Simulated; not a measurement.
# Pb on Cu(110), ontop start, 2x2 cell: work function, bands and core levels, part 3 of 3

Wanted: core-level shifts and unfolded surface bands for Pb on Cu(110), ontop start, 2x2 cell. Spin–orbit coupling is left out of the bands throughout.

DFT, PBE, plane-wave PAW, scalar-relativistic; PAW set soft_1.

So far, work function, upper face (eV): step 2 (the clean face) 4.39; step 3 (relaxation) 4.06; step 4 (layer-resolved bands, DOS and potential) 4.04; step 5 (a slab without images along the normal) 4.05.

### 7. Z+1 stand-in on atom 5

System of this step: ZnCu19Pb. The cell holds 21 atoms: 1 Pb, 19 Cu and 1 Zn. Its edges and angles: a = 7.260 Å, b = 5.134 Å, c = 22.784 Å, α = 90.0°, β = 90.0°, γ = 90.0°. It derives from Cu. Regions: ad, 1 atom (1 Pb); L1, 4 atoms (3 Cu and 1 Zn); L2, 4 atoms (4 Cu); L3, 4 atoms (4 Cu); rest, 8 atoms (8 Cu). Vacuum lies along c.

The same swap on atom 5.

input.yaml

```yaml
crystal:
  lattice:
    - [7.26, 0.0, 0.0]
    - [0.0, 5.1335952314, 0.0]
    - [0.0, 0.0, 22.7835952314]
  atoms:
    - { symbol: Pb, position: [0.2503013251, 0.0, 0.6226731258] }
    - { symbol: Cu, position: [-0.029725415, 0.0, 0.551256128] }
    - { symbol: Cu, position: [0.5299657934, 0.0, 0.5512472266] }
    - { symbol: Cu, position: [0.0004428011, 0.5, 0.5537053609] }
    - { symbol: Zn, position: [0.4996641924, 0.5, 0.5536841504] }
    - { symbol: Cu, position: [0.2500102854, 0.2484258182, 0.5014242898] }
    - { symbol: Cu, position: [0.7500674379, 0.2589020023, 0.4969267061] }
    - { symbol: Cu, position: [0.2500102854, 0.7515741818, 0.5014242898] }
    - { symbol: Cu, position: [0.7500674379, 0.7410979977, 0.4969267061] }
    - { symbol: Cu, position: [0.0, 0.0, 0.441844121] }
    - { symbol: Cu, position: [0.5, 0.0, 0.441844121] }
    - { symbol: Cu, position: [0.0, 0.5, 0.441844121] }
    - { symbol: Cu, position: [0.5, 0.5, 0.441844121] }
    - { symbol: Cu, position: [0.25, 0.25, 0.38551417] }
    - { symbol: Cu, position: [0.75, 0.25, 0.38551417] }
    - { symbol: Cu, position: [0.25, 0.75, 0.38551417] }
    - { symbol: Cu, position: [0.75, 0.75, 0.38551417] }
    - { symbol: Cu, position: [0.0, 0.0, 0.329184219] }
    - { symbol: Cu, position: [0.5, 0.0, 0.329184219] }
    - { symbol: Cu, position: [0.0, 0.5, 0.329184219] }
    - { symbol: Cu, position: [0.5, 0.5, 0.329184219] }
kpoints:
  mp_grid: { grid: [6, 8, 1] }
scf:
  occupations: { method: fermi_dirac, width: 0.05 }
  n_extra_bands: 18
hamiltonian:
  xc: pbe
  pseudopotentials: { kind: paw, paw: { folder: soft_1 } }
output:
  forces: true
  write_potential: true
  volumetric_format: []
efield:
  axis: 3
  dipole_correction: true
```

Started as:

```sh
> dft run input.yaml --threads 8 --pin off --max-ram 40960MiB --backend cuda --events-out ev --progress --plain --runs-dir out
```

Run time: 4.8 s. Hardware: 1 × NVIDIA GB200 with 8 threads of Arm Neoverse V2, shared host; peak memory 1.7 GiB; 17 s of CPU time.

This step gave:

| Quantity | Value |
| --- | --- |
| free energy | -141099.9889 eV |
| energy at zero smearing | -141099.9532 eV |
| smearing term TS | 0.07137 eV |
| Fermi energy | 2.072 eV |

### 8. Z+1 stand-in on atom 10

System of this step: ZnCu19Pb. The cell holds 21 atoms: 1 Pb, 19 Cu and 1 Zn. Cell: a = 7.260 Å, b = 5.134 Å, c = 22.784 Å, α = 90.0°, β = 90.0°, γ = 90.0°. It derives from Cu. Regions: ad, 1 atom (1 Pb); L1, 4 atoms (4 Cu); L2, 4 atoms (4 Cu); L3, 4 atoms (1 Zn and 3 Cu); rest, 8 atoms (8 Cu). Vacuum lies along c.

The same swap on atom 10.

Edit input.yaml of step 7 so:

```diff
@@ -10,3 +10,3 @@
     - { symbol: Cu, position: [0.0004428011, 0.5, 0.5537053609] }
-    - { symbol: Zn, position: [0.4996641924, 0.5, 0.5536841504] }
+    - { symbol: Cu, position: [0.4996641924, 0.5, 0.5536841504] }
     - { symbol: Cu, position: [0.2500102854, 0.2484258182, 0.5014242898] }
@@ -15,3 +15,3 @@
     - { symbol: Cu, position: [0.7500674379, 0.7410979977, 0.4969267061] }
-    - { symbol: Cu, position: [0.0, 0.0, 0.441844121] }
+    - { symbol: Zn, position: [0.0, 0.0, 0.441844121] }
     - { symbol: Cu, position: [0.5, 0.0, 0.441844121] }
```

Elapsed: 4.6 s, on 1 × NVIDIA GB200 with 8 threads; peak memory 1.8 GiB; 17 s of CPU time.

This step gave:

```
free energy             : -141099.7518 eV
energy at zero smearing : -141099.7177 eV
smearing term TS        : 0.06819 eV
Fermi energy            : 2.059 eV
```

### 9. Shifts from the Z+1 runs

An atom with a screened core hole acts like the next element, so the difference of two such total energies is the shift between the two sites; positive is more bound. Shifts count from the last listed atom of each element.

```csv
atom,region,replaced by,shell meant,free energy (eV),shift (eV)
Cu2,layer 1,Zn,2p,-141099.843,-0.09
Cu5,layer 1,Zn,2p,-141099.989,-0.24
Cu10,layer 3,Zn,2p,-141099.752,+0.00
```

The stand-in's nearest image is 5.1 Å away. The method gives no absolute levels and the same shift for every shell of an atom.

### 10. Maps in the surface zone

System of this step: Cu20Pb. The cell holds 21 atoms: 1 Pb and 20 Cu. Cell: a = 7.260 Å, b = 5.134 Å, c = 22.784 Å, α = 90.0°, β = 90.0°, γ = 90.0°. It derives from Cu. How the cell was made: adsorbate; added: Pb; site: ontop; coverage 0.25 monolayer; cell: 2x2; on one face. Regions: ad, 1 atom (1 Pb); L1, 4 atoms (4 Cu); L2, 4 atoms (4 Cu); L3, 4 atoms (4 Cu); rest, 8 atoms (8 Cu). Vacuum lies along c.

Analysers record intensity over the zone at fixed energy, so the same weights are taken on a square grid of wave vectors.

Edit input.yaml of step 8 so:

```diff
@@ -15,3 +15,3 @@
     - { symbol: Cu, position: [0.7500674379, 0.7410979977, 0.4969267061] }
-    - { symbol: Zn, position: [0.0, 0.0, 0.441844121] }
+    - { symbol: Cu, position: [0.0, 0.0, 0.441844121] }
     - { symbol: Cu, position: [0.5, 0.0, 0.441844121] }
@@ -31,3 +31,3 @@
   occupations: { method: fermi_dirac, width: 0.05 }
-  n_extra_bands: 18
+  n_extra_bands: 20
 hamiltonian:
@@ -39,2 +39,19 @@
   volumetric_format: []
+  eigenstates:
+    kpoints:
+      - [0.2460044, -0.2402622, 0.0]
+      - [0.4652538, -0.2402622, 0.0]
+      - [-0.3154968, -0.2402622, 0.0]
+      - [-0.0962474, -0.2402622, 0.0]
+      - [0.1230022, -0.2402622, 0.0]
+      - [0.3422516, -0.2402622, 0.0]
+      # [... 73 more points ...]
+      - [-0.2192494, 0.0, 0.0]
+      - [0.0, 0.0, 0.0]
+    e_range: [-3.0, 1.5]
+    unfold:
+      supercell_matrix: [[2, 0, 0], [0, 2, 0], [0, 0, 1]]
+      layers:
+        axis: 3
+        edges: [0.153619, 0.387339, 0.441444, 0.510414, 0.588188, 0.798237]
 efield:
```

Wall time 15 s (1 × NVIDIA GB200 with 8 threads); peak memory 6.4 GiB; 77 s of CPU time.

This step gave:

| Property | Result |
| --- | --- |
| free energy | -144405.6229 eV |
| energy at zero smearing | -144405.5864 eV |
| smearing term TS | 0.07305 eV |
| Fermi energy | 2.090 eV |

A(k, E = +0.00 eV), top over kx and ky. Zero: Fermi level; centre [0, 0, 0]; axes [1, 0, 0], [0, 1, 0].

Ten even steps from '_' (0.037 eV⁻¹) to '@' (0.396 eV⁻¹):
```
--__::::::..__--**--__..::::::__--
::..::....::....__....::....::..::
==__..::::....==..==....::::..__==
::__--::::::__::++::__::::::--__::
............::..__..::............
__::::....--::______::--....::::__
::__::**++::__::..::__::++**::__::
__--##++==**--__..__--**==++##--__
..::==##@@++--..__..--++@@##==::..
__--##++==**--__..__--**==++##--__
::__::**++::__::..::__::++**::__::
__::::....--::______::--....::::__
............::..__..::............
::__--::::::__::++::__::::::--__::
==__..::::....==..==....::::..__==
::..::....::....__....::....::..::
--__::::::..__--**--__..::::::__--
```
Columns: kx (Å⁻¹) from -1.52 to 1.52; rows upwards: ky (Å⁻¹) from -1.52 to 1.52.

A(k, E = -0.50 eV), top over kx and ky. Zero: Fermi level; centre [0, 0, 0]; axes [1, 0, 0], [0, 1, 0].

Ten even steps from '0' (0.047 eV⁻¹) to '9' (0.340 eV⁻¹):
```
10001001010010001
00000001210000000
10100101210100101
10001001010010001
23123142324132132
25533552225533552
01344310101344310
10289202020298201
01153001310035110
10289202020298201
01344310101344310
25533552225533552
23123142324132132
10001001010010001
10100101210100101
00000001210000000
10001001010010001
```
Columns: kx (Å⁻¹) from -1.52 to 1.52; rows upwards: ky (Å⁻¹) from -1.52 to 1.52.

Levels are drawn here with a half width of 0.15 eV, so heights of A(k,E) don't compare between steps with other widths.

In the map at +0.00 eV the intensity peaks 0.76 Å⁻¹ from the map's centre (the map runs past the first zone), and 43 % of the points pass 30 % of that peak; the grid step of 0.19 Å⁻¹ is coarse against sharp contours.

### 11. Outcome

```
work function                                                                 : 4.04 eV (other face 4.30 eV)
change from the clean face                                                    : -0.34 eV
Cu 3d centre of the filled part above −10 eV, from the plotted curve, layer 1 : -2.52 eV
Cu 3d centre of the filled part above −10 eV, from the plotted curve, layer 3 : -2.81 eV
Cu core shifts among the listed atoms, from the last listed one               : -0.24 to +0.00 eV
```

In words: The Fermi level of Pb on Cu(110), ontop start, 2x2 cell lies 4.04 eV (other face 4.30 eV) below the vacuum, a change of -0.34 eV from the clean face. Only the strongest levels a point were stored, too few to count surface states. The group slid 1.8 Å sideways from its starting site. After relaxation Pb1 stands 1.60 Å above the top layer, bonded to 8 Cu atoms at 2.60 to 3.51 Å. The bare lower face differs from the lower face of the clean 1×1 slab by 0.05 eV, a measure of the error from mesh and slab. Core shifts by the Z+1 route: Cu -0.24 to +0.00 eV. Among the sites run, the most bound Cu 2p level is that of Cu10 (layer 3), bonded to 12 Cu; the least bound, 0.24 eV shallower, that of Cu5 (layer 1), bonded to 7 Cu. At 21.2 eV the valence spectrum has its highest listed peaks within 10.8 eV at 1.8 eV (Cu 3d) and 2.7 eV (Cu 3d). At 1486.7 eV the valence spectrum has its highest listed peaks within 13 eV at 1.8 eV (Cu 3d) and 2.7 eV (Cu 3d), and the deeper Pb 5d line at 16.8 eV is higher still (without the spin–orbit splitting that a measurement shows). The shell named is the one with most of the intensity, cross sections included, not always the one with most states there. In the main run, from 1486.7 eV towards hard X-rays the Cu 4s share grows by 8 points, as its cross section falls more slowly with photon energy than those of the shells it gains on. With Coulomb interaction cut along the normal, the work function stays within 0.02 eV. Semilocal functionals put filled localised shells such as Pb 5d too near the top of the filled states. Spin–orbit coupling is left out, which matters for the heavy atoms here. The slab's own atoms span 5.1 Å, so bulk bands appear as a few quantum-well levels, and states of the two faces can mix.

[Logs are printed without paths, hosts, clocks, repeated set-up lines and the standing remarks that a program may print on its own settings, such as how far it seeks lower states.]

[Hosts, paths, dates, database ids (printed as entryN), source tags and the programs' standing remarks are cut or masked in the printed files.]

[Maps of the electrostatic potential energy from the program leave out the sawtooth potential of an applied field or a dipole correction, so their vacuum need not be flat; work functions include it.]
